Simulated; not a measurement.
# EuCo2As2 (I4/mmm): electron–phonon coupling and resistivity, part 2 of 5

Aim: how strongly do electrons couple to phonons in EuCo2As2 (I4/mmm), and what resistivity does that give?

DFT PBEsol, scalar-relativistic, plane waves, PAW; PAW set soft_1.

So far. Step 2 (Relaxing cell and atoms): The largest force is now 6.5e-4 eV/Å and the largest stress component 0.018 GPa. Step 3 (Tight relaxation): The largest force is now 8.6e-4 eV/Å and the largest stress component 0.0042 GPa, small enough for phonons. The relaxed cell has a = 3.954, c = 10.227 Å (conventional setting).

## (4) Phonons: q 2×2×2, k 6×6×6

Before any scattering is computed, the phonons show whether the structure is a minimum.

Input file input.yaml:

```yaml
crystal:
  lattice:
    - [-1.9771615359, 1.9771615359, 5.113586437]
    - [1.9771615359, -1.9771615359, 5.113586437]
    - [1.9771615359, 1.9771615359, -5.113586437]
  atoms:
    - { symbol: Eu, position: [0.0, 0.0, 0.0], spin: 7.3 }
    - { symbol: Co, position: [0.75, 0.25, 0.5], spin: 0.73 }
    - { symbol: Co, position: [0.25, 0.75, 0.5], spin: 0.73 }
    - { symbol: As, position: [0.365400014, 0.365400014, 0.0] }
    - { symbol: As, position: [0.634599986, 0.634599986, 0.0] }
kpoints:
  mp_grid: { grid: [6, 6, 6] }
hamiltonian:
  xc: pbesol
  pseudopotentials: { kind: paw, paw: { folder: soft_1 }, xc_functional: pbe }
scf:
  occupations: { method: gaussian, width: 0.15 }
output:
  eigenvalues: true
  populations: true
magnetization:
  spin_polarized: true
phonons:
  method: dfpt
  qmesh: [2, 2, 2]
  temperatures: { t_max: 1000, t_step: 50 }
  qpath:
    path:
      - [[0.0, 0.0, 0.0], [0.0, 0.0, 0.5], [0.25, 0.25, 0.25], [0.0, 0.5, 0.0], [0.0, 0.0, 0.0], [0.5, 0.5, -0.5], [0.2873743, 0.7126257, -0.2873743]]
      - [[-0.2873743, 0.2873743, 0.2873743], [0.0, 0.0, 0.0]]
      - [[0.0, 0.0, 0.5], [-0.07474861, 0.07474861, 0.5]]
      - [[0.5, 0.5, -0.07474861], [0.5, 0.5, -0.5]]
    npoints: 10
```

Command:

```sh
$ dft run input.yaml --threads 8 --pin off --max-ram 20480MiB --backend cpu --events-out ev --progress --plain --runs-dir out
```

Numbers of over 12 decimals in the logs are rounded to 6 here.

The program printed:

```text
[...]
Warning: phonons: the dynamical matrix that this run interpolates holds no multipole term above the dipole-dipole one, and a site of this crystal is no centre of inversion, so its interpolated transverse optical and acoustic branches and sound speeds can stay off near Gamma, and the density of states and the thermodynamics with them. What a run solves at a wave vector of phonons.qpoints, Gamma apart, where the deck admits one, is free of this, and under fd what a larger phonons.supercell samples
[...]
Crystal: 5 atoms, lattice volume = 79.959 Å³
Basis set: ecut = 420 eV, 1589 PW (Γ), exchange–correlation on 80×80×80 points (8 copies of the dense FFT grid, shifted against one another)
Bands: 54, of which v1, the nominal top of the filled ones, is band 41 counted from 1 (40 counted from 0)
Symmetry: 16 space group operations
[...]
k-points: 30 of 216
[...]
Starting moments: Σ|m| = 8.76 μB on 3 of 5 sites
[...]
SCF 1 converged in 25 iterations: F = -28480.573859 eV  dr2 = 5.95e-8
[...]
a single point of the input's cell can leave the moments in the input for a lower state (scf.lower_state_search): this run first made a single point of its cell. This run's own SCFs start from the density of the state that the single point found, with the moments in the input. The single point stayed on the moments in the input.
[...]
Stability of the state it starts from, as read at its close in the collinear treatment: not read negative (Ritz values of 1 − χ₀K, real part plus size of imaginary part, from 0.84 to 1.5, by its mixing steps under the symmetry group of the SCF that read it); its run was given moments
[...]
SCF iter   1: F=—  HF=-28480.573858 eV  |F-HF|=—  |Δ(HF+E_count)|=         —  Δρ=7.09e-7 (↑7.09e-7 ↓5.26e-7)  dr2=5.38e-10  dr2_m=1.10e-10  M=8.208 μB ∫|m|=8.332 μB  β_m=0.65  ethr=6.17e-8  ⟨swp⟩=4.0  Hψ=22124  notcnv=0
eigensolver tolerance schedule: the retry pair's looser diagonalisation over-reported the residual by 92898.80 of it (diagonalisation noise at an unbounded share of the residual, at the tolerance the schedule requests for it); recorded, not acted on — ethr = c·dr2/N_el stays at c = 1.0e-1
[...]
SCF iter   2: F=—  HF=-28480.573859 eV  |F-HF|=—  |Δ(HF+E_count)|=   9.41e-7  Δρ=4.99e-7 (↑4.91e-7 ↓4.99e-7)  dr2=4.95e-10  dr2_m=1.74e-11  M=8.208 μB ∫|m|=8.332 μB  β_m=0.34  ethr=1.00e-12  ⟨swp⟩=4.4  Hψ=9773  notcnv=0
[...]
SCF iter   9: F=-28480.573859 eV  HF=-28480.573859 eV  |F-HF|=7.28e-12  |Δ(HF+E_count)|=    0.00e0  Δρ=9.29e-8 (↑9.29e-8 ↓2.26e-8)  dr2=9.27e-12  dr2_m=1.47e-12  M=8.208 μB ∫|m|=8.332 μB  ethr=1.00e-12  ⟨swp⟩=4.5  Hψ=13132  notcnv=0
SCF 2 converged in 9 iterations: F = -28480.573859 eV  dr2 = 9.27e-12
[...]
SCF iter   6: F=-28480.573859 eV  HF=-28480.573859 eV  |F-HF|=7.28e-12  |Δ(HF+E_count)|=  3.64e-12  Δρ=9.29e-8 (↑9.29e-8 ↓4.15e-8)  dr2=4.22e-12  dr2_m=2.21e-12  M=8.208 μB ∫|m|=8.332 μB  ethr=1.00e-12  ⟨swp⟩=2.8  Hψ=6479  notcnv=0
SCF 3 converged in 6 iterations: F = -28480.573859 eV  dr2 = 4.22e-12
phonons: the bands overlap, so this run is a metal and interpolates without the dipole-dipole term. If the crystal is really an insulator or semiconductor, its LO-TO splitting is missing
NSCF: frozen V_eff on 30 k-points
WARN: eigensolver did not converge (σ=↑ k=2): 1 band(s) unlocked after 20 sweeps at ethr=3.20e-12 eV (storage-precision floor; scheduled 1.00e-12 eV) (lowest unlocked band 53, counted from 0; max residual 2.11e-3 eV among the unlocked bands, 2.11e-3 eV over every band; other slots of this pass that fall short are told together in one closing line; warning suppressed until the next SCF loop or pass starts)
[...]
DFPT response loops at q = (0, 0, 0) (fractional): preconditioner auto → Kerker (q_TF=auto, 2.734 Å⁻¹) (partly filled bands, converged f_vac=0.000); β = 1.00, the filter's whole step (`scf.mixing.beta` (0.30) is not read by the response loops under this deck's `scf.mixing.preconditioner`; to damp them name `kerker` or `kerker_dos`, under which they read `scf.mixing.beta`, and type it under 1.00, their step now; both keys bind the ground state too); Broyden in place of MSR1
[...]
SCF converged after 9 iterations
Magnetization: 8.2083 μB (44.6041 up, 36.3959 down)
Absolute magnetization: 8.3333 μB (∫|ρ↑−ρ↓|, with the PAW one-centre terms)
[...]
Per-site moments (μB) at R_I (Å): [(6.638821, 1.285604), (0.669989, 0.949832), (0.669989, 0.949832), (-0.00240335, 0.949832), (-0.00240335, 0.949832)]
Free energy (F): -28480.573859 eV
[...]
Internal energy: -28480.530448 eV  (E = F + TS)
E sigma→0 (E₀):  -28480.552153 eV
Entropy (-TS):   -0.043411 eV (-8.682 meV/atom)
Fermi energy:    15.761241 eV
[...]
--- Band table (eV; the first three rows and the last of 60) ---
  k-point 0 ↑: bands = [... 37 lower, 15.2225, 15.2225, 15.2472, 15.3700, 15.4160, 15.4633, 15.4757, 15.4757, ... 9 higher]
  k-point 1 ↑: bands = [... 37 lower, 15.2074, 15.2693, 15.3087, 15.3951, 15.4377, 15.4587, 15.4663, 15.4963, ... 9 higher]
  k-point 2 ↑: bands = [... 37 lower, 15.3008, 15.3370, 15.3481, 15.3704, 15.4050, 15.4371, 15.4523, 15.4596, ... 9 higher]
  k-point 29 ↓: bands = [... 37 lower, 16.7297, 17.1172, 18.4871, 18.4871, 18.8853, 19.2507, 19.5579, 19.5579, ... 9 higher]
--- Phonons (Γ-DFPT): 6 representative perturbations + reference (Σ response iterations 19) ---
  ASR residual: 1.401e-4 → 0.000e0 eV/Å²; symmetrization residual: 6.092e-6 eV/Å²
  ASR residual per site (eV/Å²): 1.40e-4 4.45e-5 4.45e-5 1.50e-5 1.50e-5
  Γ frequencies (cm⁻¹): 0.00 0.00 0.00 117.65 117.65 123.36 123.39 123.39 184.48 229.38 243.76 270.72 270.72 288.35 288.35
--- Phonons (arbitrary-q DFPT): 4 irreducible q on the 2×2×2 mesh ---
  q = [0.0000, 0.0000, 0.0000] (star 1, of the zone-centre solve; hermiticity 1.11e-6, symmetrization 5.13e-13): -0.00 -0.00 -0.00 117.65 117.65 123.36 123.39 123.39 184.48 229.38 243.76 270.72 270.72 288.35 288.35
  q = [0.0000, 0.0000, -0.5000] (star 2, 6 solved perturbations in 342 linear systems a pass and spin channel, the states on 68 of 216 k-point pairs; hermiticity 1.18e-6, symmetrization 9.82e-13): 89.79 101.73 104.73 104.81 112.01 114.09 141.33 215.81 217.37 233.12 236.32 260.14 261.32 272.26 279.04
  q = [0.0000, -0.5000, 0.0000] (star 4, 9 solved perturbations on 68 of 216 k-point pairs; hermiticity 1.39e-6, symmetrization 9.23e-13): 85.45 90.60 94.53 96.89 100.68 105.82 138.00 169.35 182.06 242.22 246.92 255.96 261.15 275.13 275.94
[...]
sum rule: each row above includes the acoustic sum rule's correction from the zone centre's row sums; it moved no ω² by more than (0.50 cm⁻¹)²
  mesh force constants: q→R imaginary residual 1.19e-17; ASR residual 1.401e-4 → 0.000e0 eV/Å²; symmetrization residual 4.150e-15 eV/Å²
  interpolated dispersion: 94 rows × 15 modes
  density of states and harmonic sums: on the 18×18×22 q-mesh, interpolated from the force constants of a 2×2×2 supercell (no non-analytic term)
  largest difference from the sums on the solved wave vectors: F 8.70e-2 eV, S 1.19e-4 and C_V 3.23e-5 eV/K
  zero-point energy: 0.163123 eV/cell   skipped modes (ω ≤ 0): 3   left out of the sums: 2.81e-5 of the cell's modes: C_V's classical limit lies that fraction below 3 k_B per atom; for a crystal, a wire or a layer, F and S can be off by more, and a phonons.interpolated_qmesh denser along its periods is the remedy for the sampling
--- Löwdin populations: 5 sites ---
  site symbol       q [e]    m [muB]
     0     Eu     17.3172     6.8772
     1     Co     16.4907     0.6674
     2     Co     16.4907     0.6674
     3     As     15.1133     0.0097
     4     As     15.1133     0.0097
  spilling = 0.005862 (of n_electrons = 81.000000)
```

The job ended after 5.7 min (8 threads of Arm Neoverse V1, shared host; peak memory 2.3 GiB; 44 min of CPU time).

In the SCF lines HF is the Harris–Foulkes energy and dr2 the Hartree energy of the density residual, in eV; the loop may stop once dr2 is under the threshold and the program's other checks hold. Hψ counts applications of the Hamiltonian.

This step gave:

```
magnetization                                                                  : 8.208 μB
absolute magnetization                                                         : 8.333 μB
site moments                                                                   : 6.639, 0.6700, 0.6700, -0.002403, -0.002403 μB
zero point energy                                                              : 0.1631 eV/cell
share of imaginary modes in the plain interpolation between solved wavevectors : 0
highest frequency, solved or plainly interpolated                              : 288.4 cm⁻¹
Debye temperature (second moment)                                              : 355 K
```

Solved on the 2×2×2 mesh alone; all other wavevectors are interpolated. The phonon branches at the labelled points (cm⁻¹):

```
     point  branch 1  branch 2  branch 3  branch 4  branch 12  branch 13  branch 14  branch 15
         Γ         0         0         0       118        271        271        288        288
   halfway        72        76       102       103        268        270        275        283
         X        90       102       105       105        260        261        272        279
   halfway        92       102       104       106        260        261        272        279
         P        95       104       104       105        261        261        273        279
   halfway        89        96        98       102        257        260        276        279
         N        85        91        94        97        256        261        275        276
   halfway        55        55        97       106        269        271        279        284
         Γ         0         0         0       118        271        271        288        288
   halfway        44        44        59       106        270        270        288        288
         M        75        75        86        86        270        270        288        288
   halfway        69        79        80        92        268        270        281        285
         S        75        88        91       100        259        263        273        278
jump to S0        75        88        91       100        259        263        273        278
   halfway        59        64       102       108        268        272        276        282
         Γ         0         0         0       118        271        271        288        288
 jump to X        90       102       105       105        260        261        272        279
   halfway        90       102       103       105        260        261        272        279
         R        89        98       103       104        260        262        273        280
 jump to G        89        98       103       104        260        262        273        280
   halfway        69        79        97       102        267        272        274        284
         M        75        75        86        86        270        270        288        288
```

Among the solved wavevectors the lowest mode, translations apart, is 75.3 cm⁻¹, so these are real on this k mesh.

[end of part 2 of 5]

[Logs are printed without paths, hosts, clocks, repeated set-up lines and the standing remarks that a program may print on its own settings, such as how far it seeks lower states.]

[Hosts, paths, dates, database ids (printed as entryN), source tags and the programs' standing remarks are cut or masked in the printed files.]
